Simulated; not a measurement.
# 4-layer 1T-CdI2 (AA) in a perpendicular field

What dipole does a perpendicular field induce in the 4-layer 1T-CdI2 (AA), and does the gap follow? A positive field points along +c.

Main program and level: unnamed code; plane-wave DFT, PBE-D3(BJ), built-in PAW (set soft_1); PAW set soft_1.

Report form: the programs' logs are mostly left out.

### 1. The starting structure

The cell holds 12 atoms: 8 I and 4 Cd. Its edges and angles: a = 4.330 Å, b = 4.330 Å, c = 70.192 Å, α = 90.0°, β = 90.0°, γ = 120.0°. Regions: layer 1: 1T-CdI2, 3 atoms (2 I and 1 Cd); layer 2: 1T-CdI2, 3 atoms (2 I and 1 Cd); layer 3: 1T-CdI2, 3 atoms (2 I and 1 Cd); layer 4: 1T-CdI2, 3 atoms (2 I and 1 Cd). Vacuum lies along c.

### 2. Relaxation

The starting cell is a guess, so the in-plane lattice and the atoms are relaxed first, with the slab cut off from its images along the normal.

input.yaml

```yaml
crystal:
  lattice:
    - [4.33, 0.0, 0.0]
    - [-2.165, 3.7498899984, 0.0]
    - [0.0, 0.0, 70.1917306347]
  atoms:
    - { symbol: I, position: [0.6666666667, 0.3333333333, 0.3604413194] }
    - { symbol: Cd, position: [0.0, 0.0, 0.3777007076] }
    - { symbol: I, position: [0.3333333333, 0.6666666667, 0.3949600958] }
    - { symbol: I, position: [0.6666666667, 0.3333333333, 0.441974181] }
    - { symbol: Cd, position: [0.0, 0.0, 0.4592335692] }
    - { symbol: I, position: [0.3333333333, 0.6666666667, 0.4764929574] }
    - { symbol: I, position: [0.6666666667, 0.3333333333, 0.5235070426] }
    - { symbol: Cd, position: [0.0, 0.0, 0.5407664308] }
    - { symbol: I, position: [0.3333333333, 0.6666666667, 0.558025819] }
    - { symbol: I, position: [0.6666666667, 0.3333333333, 0.6050399042] }
    - { symbol: Cd, position: [0.0, 0.0, 0.6222992924] }
    - { symbol: I, position: [0.3333333333, 0.6666666667, 0.6395586806] }
  periodic: [true, true, false]
kpoints:
  mp_grid: { grid: [12, 12, 1] }
hamiltonian:
  xc: pbe
  dispersion: d3bj
  pseudopotentials: { kind: paw, paw: { folder: soft_1 } }
scf:
  occupations: { method: fermi_dirac, width: 0.05 }
  convergence: { dr2_threshold: 1.0e-09 }
relax:
  f_tol: 0.004
  max_steps: 90
  cell: {}
output:
  write_potential: true
  write_density: true
  volumetric_format: npy
```

Started as:

```
$ dft run input.yaml --threads 4 --pin off --max-ram 12288MiB --backend cpu --events-out ev --progress --plain --runs-dir out
```

The job ended after 9 min (4 threads of Intel Xeon Platinum 8488C (Sapphire Rapids), shared host; peak memory 3.9 GiB).

Relaxation path:

```
step  energy less that of the first step (eV)  largest force component (eV/Å)  volume (Å³)
   1                                   0.0000                          3.1900      1139.70
   2                                  -3.9357                          1.4307      1175.03
   3                                  -4.7840                          0.6112      1176.20
   4                                  -4.9856                          0.2621      1175.92
   5                                  -5.1328                          0.1867      1162.93
   6                                  -5.2526                          0.1321      1151.85
   7                                  -5.3570                          0.1117      1140.14
   8                                  -5.4433                          0.0743      1127.71
   9                                  -5.5087                          0.0479      1116.86
  10                                  -5.5536                          0.0362      1106.85
  11                                  -5.5768                          0.0545      1102.77
  12                                  -5.5771                          0.1440      1089.74
  13                                  -5.5865                          0.0146      1099.52
  14                                  -5.5890                          0.0449      1092.83
  15                                  -5.5904                          0.0127      1093.97
  16                                  -5.5905                          0.0011      1094.21
 17*                                  -5.5884                          0.0011      1094.21
```

Relaxation steps marked * repeat the geometry before them on a plane-wave basis chosen anew for their cell, so energy and pressure can jump there. Relaxation step 12 was tried and not accepted.

Forces are held to the 12 operations that the run works with; a distortion that breaks them can't arise in this run.

```
cell as run  before  after  change
      a (Å)   4.330  4.243  -2.0 %
      b (Å)   4.330  4.243  -2.0 %
```

The atoms that moved most (Å, along periodic axes as changes of fractional coordinates times the final cell, across vacuum about the mean position):

```
atom     dx     dy      dz  length
 I12  0.000  0.000   2.188   2.188
  I1  0.000  0.000  -2.188   2.188
Cd11  0.000  0.000   1.663   1.663
 Cd2  0.000  0.000  -1.663   1.663
  I3  0.000  0.000  -1.143   1.143
 I10  0.000  0.000   1.143   1.143
  I4  0.000  0.000  -1.072   1.072
  I9  0.000  0.000   1.072   1.072
```

This step gave:

- gap on the k-mesh: 2.334 eV

The lattice constant a goes from 4.330 to 4.243 Å.

### 3. Single point, field 0

A sawtooth potential applies the field, turning back in the middle of the vacuum. With the dipole correction the typed value is the field outside the slab. The induced dipole is small, so the SCF threshold is tight.

The cell differs from the one that the last finished run ended in (c 70.192 → 41.968 Å).

input.yaml

```yaml
crystal:
  lattice:
    - [4.2427021475, 0.0, 0.0]
    - [-2.1213510738, 3.6742878405, 0.0]
    - [0.0, 0.0, 41.9678365361]
  atoms:
    - { symbol: I, position: [0.6666666667, 0.3333333333, 0.2144499394] }
    - { symbol: Cd, position: [0.0, 0.0, 0.2558386156] }
    - { symbol: I, position: [0.3333333333, 0.6666666667, 0.2970903871] }
    - { symbol: I, position: [0.6666666667, 0.3333333333, 0.3774183886] }
    - { symbol: Cd, position: [0.0, 0.0, 0.418640238] }
    - { symbol: I, position: [0.3333333333, 0.6666666667, 0.459862732] }
    - { symbol: I, position: [0.6666666667, 0.3333333333, 0.540137268] }
    - { symbol: Cd, position: [0.0, 0.0, 0.581359762] }
    - { symbol: I, position: [0.3333333333, 0.6666666667, 0.6225816114] }
    - { symbol: I, position: [0.6666666667, 0.3333333333, 0.7029096129] }
    - { symbol: Cd, position: [0.0, 0.0, 0.7441613844] }
    - { symbol: I, position: [0.3333333333, 0.6666666667, 0.7855500606] }
kpoints:
  mp_grid: { grid: [12, 12, 1] }
  band_path:
    path: [[0, 0, 0], [0.5, 0, 0], [0.33333333, 0.33333333, 0], [0, 0, 0]]
    npoints: 16
hamiltonian:
  xc: pbe
  dispersion: d3bj
  pseudopotentials: { kind: paw, paw: { folder: soft_1 } }
scf:
  occupations: { method: fermi_dirac, width: 0.02585 }
  convergence: { dr2_threshold: 1.0e-10 }
efield:
  axis: 3
  dipole_correction: true
  ramp_position: 0.97
  ramp_width: 0.06
  amplitude: 0
output:
  dos: { projected: true, e_range: [-6, 5] }
  write_potential: true
  write_density: true
  volumetric_format: npy
  elf: true
```

Wall time 87 s (4 threads); peak memory 3.8 GiB; 5.7 min of CPU time.

Numbers from this step:

- dipole along the normal: -2.89e-7 e·Å
- gap along the path: 2.329 eV
- smallest direct gap along the path: 2.485 eV
- ionisation energy, upper face: 6.242 eV
- electron affinity, upper face: 3.914 eV
- gap, the smaller of path and mesh: 2.329 eV

Running mean over a fixed 2.8 Å (it still follows the layers) of the planar mean; the ramp of the sawtooth is left out. The electron's electrostatic potential energy less the Fermi level by z:

```
z (Å)  electron's electrostatic potential energy less the Fermi level (eV)
    4                                                                 5.06
    5                                                                 5.06
    6                                                                 5.01
    7                                                                 4.02
    8                                                                0.585
    9                                                                -2.36
   10                                                                -3.84
   11                                                                -3.59
   12                                                                -3.61
   13                                                                -1.08
   14                                                                0.929
   15                                                               -0.239
   16                                                                -2.87
   17                                                                -3.77
   18                                                                -3.68
   19                                                                -3.23
   20                                                               -0.634
   21                                                                0.937
   22                                                               -0.725
   23                                                                -3.32
   24                                                                -3.66
   25                                                                -3.79
   26                                                                -2.78
   27                                                               -0.148
   28                                                                0.917
   29                                                                -1.16
   30                                                                -3.67
   31                                                                -3.59
   32                                                                -3.86
   33                                                                -2.27
   34                                                                0.702
   35                                                                 4.10
   36                                                                 5.01
   37                                                                 5.06
   38                                                                 5.06
```

The density of states has structure finer than the step of the table below, so its rows give means over 0.2 eV, whole bins alone (the curve runs from -6 to 3.13 eV). Peaks (eV: height): -4.95: 29.8, -4.87: 26.4, -4.65: 20.1, -1.97: 23.0, -1.81: 28.7, -1.67: 26.2, -1.48: 51.9.

The density of states by energy, zero at the Fermi level of the run, which the smearing sets inside the gap; means over each step:

```
energy (eV)  density of states (states/eV a cell)
       -5.4                                     0
       -5.2                                0.0537
       -5.0                                  12.1
       -4.8                                  17.5
       -4.6                                  8.61
       -4.4                                  2.08
       -4.2                                  3.04
       -4.0                                  6.57
       -3.8                                  8.64
       -3.6                                  7.19
       -3.4                                  6.60
       -3.2                                  11.8
       -3.0                                  12.7
       -2.8                                  14.3
       -2.6                                  15.1
       -2.4                                  12.9
       -2.2                                  11.1
       -2.0                                  15.8
       -1.8                                  19.2
       -1.6                                  24.2
       -1.4                                  26.0
       -1.2                                  4.73
       -1.0                                     0
       -0.8                                     0
       -0.6                                     0
       -0.4                                     0
       -0.2                                     0
        0.0                                     0
        0.2                                     0
        0.4                                     0
        0.6                                     0
        0.8                                     0
        1.0                                     0
        1.2                                  1.16
        1.4                                  4.28
        1.6                                  8.59
        1.8                                  9.25
        2.0                                  10.0
        2.2                                  6.22
        2.4                                  1.21
        2.6                                     0
```

Projected DOS per atom over height of the atomic layer and energy from the Fermi level. Layers: I Cd I I Cd I I Cd I I Cd I from below.

Values in states/eV, 22 rows by 12 columns, each cell a mean:
```
0.00 0.00 0.00 0.00 0.00 0.00 0.00 0.00 0.00 0.00 0.00 0.00
0.01 0.01 0.01 0.02 0.04 0.02 0.02 0.04 0.02 0.01 0.01 0.01
0.37 0.90 0.38 0.37 0.88 0.36 0.36 0.88 0.37 0.38 0.90 0.37
0.46 1.17 0.45 0.44 1.14 0.44 0.44 1.14 0.44 0.45 1.17 0.46
0.13 0.37 0.13 0.14 0.39 0.14 0.14 0.39 0.14 0.13 0.37 0.13
0.00 0.00 0.00 0.00 0.00 0.00 0.00 0.00 0.00 0.00 0.00 0.00
0.00 0.00 0.00 0.00 0.00 0.00 0.00 0.00 0.00 0.00 0.00 0.00
0.00 0.00 0.00 0.00 0.00 0.00 0.00 0.00 0.00 0.00 0.00 0.00
0.00 0.00 0.00 0.00 0.00 0.00 0.00 0.00 0.00 0.00 0.00 0.00
0.00 0.00 0.00 0.00 0.00 0.00 0.00 0.00 0.00 0.00 0.00 0.00
0.82 0.04 0.84 1.00 0.05 1.05 1.05 0.05 1.00 0.84 0.04 0.82
2.86 0.15 3.21 2.85 0.13 2.70 2.70 0.13 2.85 3.21 0.15 2.86
2.11 0.07 1.53 1.61 0.08 1.75 1.75 0.08 1.61 1.53 0.07 2.11
1.77 0.04 1.47 1.66 0.05 1.60 1.60 0.05 1.66 1.47 0.04 1.77
1.74 0.05 1.75 1.58 0.05 1.58 1.58 0.05 1.58 1.75 0.05 1.74
0.95 0.04 1.08 1.24 0.05 1.26 1.26 0.05 1.24 1.08 0.04 0.95
0.96 0.03 1.09 0.98 0.03 0.99 0.99 0.03 0.98 1.09 0.03 0.96
0.42 0.02 0.47 0.60 0.04 0.60 0.60 0.04 0.60 0.47 0.02 0.42
0.66 0.65 0.70 0.53 0.49 0.52 0.52 0.49 0.53 0.70 0.65 0.66
0.78 1.01 0.91 1.00 1.14 1.01 1.01 1.14 1.00 0.91 1.01 0.78
0.00 0.00 0.00 0.00 0.00 0.00 0.00 0.00 0.00 0.00 0.00 0.00
0.00 0.00 0.00 0.00 0.00 0.00 0.00 0.00 0.00 0.00 0.00 0.00
```
Columns: height of the atomic layer (Å) from 9 to 33.0 (not evenly spaced); rows upwards: energy from the Fermi level (eV) from -5.96 to 3.13.

Electronic bands along the path, in eV, zero at the Fermi level of the run, which the smearing sets inside the gap:

```
  point  band 105  band 106  band 107  band 108  band 109  band 110  band 111  band 112
      Γ     -1.22     -1.22     -1.19     -1.19      1.35      1.62      1.99      2.31
halfway     -1.37     -1.37     -1.28     -1.23      1.76      1.92      2.10      2.25
      M     -1.62     -1.52     -1.41     -1.34      1.15      1.18      1.29      1.42
halfway     -1.70     -1.69     -1.54     -1.49      1.56      1.61      1.67      1.72
      K     -1.72     -1.72     -1.52     -1.52      1.49      1.69      1.95      2.16
halfway     -1.70     -1.49     -1.37     -1.34      2.06      2.09      2.13      2.14
      Γ     -1.22     -1.22     -1.19     -1.19      1.35      1.62      1.99      2.31
```

Electrostatic potential energy in the ca plane at fractional y = 0.000, with atoms of Cd within 0.2 Å of it. With pseudopotentials it is smooth inside the atoms' cores, unlike the true potential.

Values in eV, 6 rows by 16 columns, each cell a mean:
```
  8   8   8   8   8   8   8   5 -17 -19   4   7   8   7   3 -20
  8   8   8   8   8   8   7   5   0  -1   5   7   8   6   5  -1
  8   8   8   8   8   8   5   2   5   6   2   4   7   4   2   6
  8   8   8   8   8   8   5   3   5   5   3   5   7   5   3   5
  8   8   8   8   8   8   7   5  -5  -6   5   7   8   7   5  -7
  8   8   8   8   8   8   8   4 -19 -21   3   8   8   7   2 -22
```
Columns run along c (16.0 Å, from fractional 0.04 to 0.43 of the cell; values clipped at the 3rd and 97th percentile), rows up along a (4.2 Å). Atoms in or near the plane, at fractional coordinates: Cd at (0.26, 0.00), Cd at (0.42, 0.00).

ELF in the ca plane at fractional y = 0.000, with atoms of Cd within 0.2 Å of it. It is the smooth field of the valence electrons, not physical close to the nuclei.

Ten even steps from '0' (0.00) to '9' (0.93), each cell a mean:
```
00000000000000000000012587421000000000011358
00000000000000000011111343211111000001111234
00000000000000002344431122123443100024442112
00000000000000124677763111246776400257775311
00000000000000136777775211367777510267777520
00000000000000246787776211367777510367777520
00000000000000135777775211257777410267776411
00000000000000013466642111135665300146664211
00000000000000000123221232212322100012321123
00000000000000000000112455321100000000011246
00000000000000000000013599421000000000011369
```
Columns run along c (16.0 Å, from fractional 0.04 to 0.43 of the cell), rows up along a (4.2 Å). Atoms in or near the plane, at fractional coordinates: Cd at (0.26, 0.00), Cd at (0.42, 0.00).

Valence density in the ca plane at fractional y = 0.000, with atoms of Cd within 0.2 Å of it. It is the smooth field of the valence electrons, not physical close to the nuclei.

Ten steps, logarithmic in the rise over the least value, from '0' (0 e/Å³) to '9' (23 e/Å³), each cell a mean:
```
00000000000000000000013798621000000000001479
00000000000000000000012465410000000000001256
00000000000000000000011122111000000000001112
00000000000000000001111000011110000001111100
00000000000000000011111000011111000001111100
00000000000000000011111000011111000001111100
00000000000000000011111000011111000001111100
00000000000000000001111111111100000000111111
00000000000000000000001243210000000000001134
00000000000000000000013677520000000000001368
00000000000000000000014899731000000000001589
```
Columns run along c (16.0 Å, from fractional 0.04 to 0.43 of the cell), rows up along a (4.2 Å). Atoms in or near the plane, at fractional coordinates: Cd at (0.26, 0.00), Cd at (0.42, 0.00).

The gap is 2.33 eV, with the valence edge 6.24 eV and the conduction edge 3.91 eV under the upper vacuum level. Spin-orbit coupling, left out in this run, matters for the bands of elements this heavy.

### 4. Single point, field 0.1 V/Å

Edit input.yaml of step 3 so:

```diff
@@ -35,5 +35,4 @@
   ramp_width: 0.06
-  amplitude: 0
+  amplitude: 0.1
 output:
-  dos: { projected: true, e_range: [-6, 5] }
   write_potential: true
@@ -41,2 +40 @@
   volumetric_format: npy
-  elf: true
```

Run time: 89 s. Hardware: 4 threads; peak memory 3.3 GiB.

The dipole is 0.188 e·Å, and the gap 2.020 eV.

### 5. Atoms held, field -0.1 V/Å

Edit input.yaml of step 4 so:

```diff
@@ -35,3 +35,3 @@
   ramp_width: 0.06
-  amplitude: 0.1
+  amplitude: -0.1
 output:
```

The job ended after 89 s (4 threads; peak memory 3.3 GiB; 5.9 min of CPU time).

The dipole is -0.188 e·Å, and the gap 2.020 eV.

### 6. Single point, field 0.2 V/Å

Edit input.yaml of step 5 so:

```diff
@@ -35,3 +35,3 @@
   ramp_width: 0.06
-  amplitude: -0.1
+  amplitude: 0.2
 output:
```

The job ended after 1.8 min (4 threads; peak memory 3.2 GiB; 7 min of CPU time).

The dipole is 0.376 e·Å, and the gap 1.619 eV.

(Continued in part 2 of 2.)

[Logs are printed without paths, hosts, clocks, repeated set-up lines and the standing remarks that a program may print on its own settings, such as how far it seeks lower states.]

[Hosts, paths, dates, database ids (printed as entryN), source tags and the programs' standing remarks are cut or masked in the printed files.]

[Maps of the electrostatic potential energy from the program leave out the sawtooth potential of an applied field or a dipole correction, so their vacuum need not be flat; planar profiles and work functions include it.]
